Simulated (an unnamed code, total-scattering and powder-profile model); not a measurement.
## ScSI: what the settings do to G(r)

Space group P4/nmm (no. 129, origin choice 1), a = 4.8304 Å, c = 6.8358 Å.

| site | atom | x | y | z |
| --- | --- | --- | --- | --- |
| 2a | I | 0 | 0 | 0 |
| 2c | Sc | 0 | 1/2 | 0.3258 |
| 2b | S | 1/2 | 1/2 | 1/2 |

A made-up structure: cell and coordinates come from a PBE relaxation of a made-up starting structure.

Simulated PDF in the usual small-box form: Gaussian pair peaks weighted by bi bj/⟨b⟩² (atomic numbers for X-rays), the baseline −4πρ₀r, resolution damping and a Fourier cut at Qmax. Base settings: neutron weights, Uiso I 0.0087, Sc 0.0119, S 0.0133 Å², Qmax 25 Å⁻¹, Qdamp 0.02 Å⁻¹, Qbroad 0.017 Å⁻¹, δ₂ 0 Å², r up to 10.0 Å.

Maxima of clear prominence from the shortest distance on (24 at most), r in Å (G in Å⁻²): 2.69 (0.6), 3.31 (2.5), 4.16 (0.7), 4.84 (1.7), 5.78 (2.7), 6.97 (0.7), 7.66 (0.8), 8.39 (1.7), 8.88 (1.2), 9.73 (2.9).

Change: the Sc site 2 moved by 0.1929 Å.

Maxima: 3.16 (2.1), 4.41 (0.5), 4.82 (1.7), 5.75 (2.7), 6.84 (-0.1), 7.59 (1.2), 8.39 (2.2). Against the base, the maximum at 2.69 Å is no longer clear, the r.m.s. of G beyond 7.0 Å goes from 1.22 to 1.43 and the largest change of G is -2.1 Å⁻², at 4.1 Å. Distances to the moved atoms change, so their peaks shift or split.

Run time: 6.2 s on 4 threads of AMD EPYC 9B45 (Zen 5), shared host (unnamed code, cell relaxation, PBE, ScSI, 6 atoms, k-mesh 6×6×4, cutoff 420 eV).

[A formula made up here can match a known compound.]
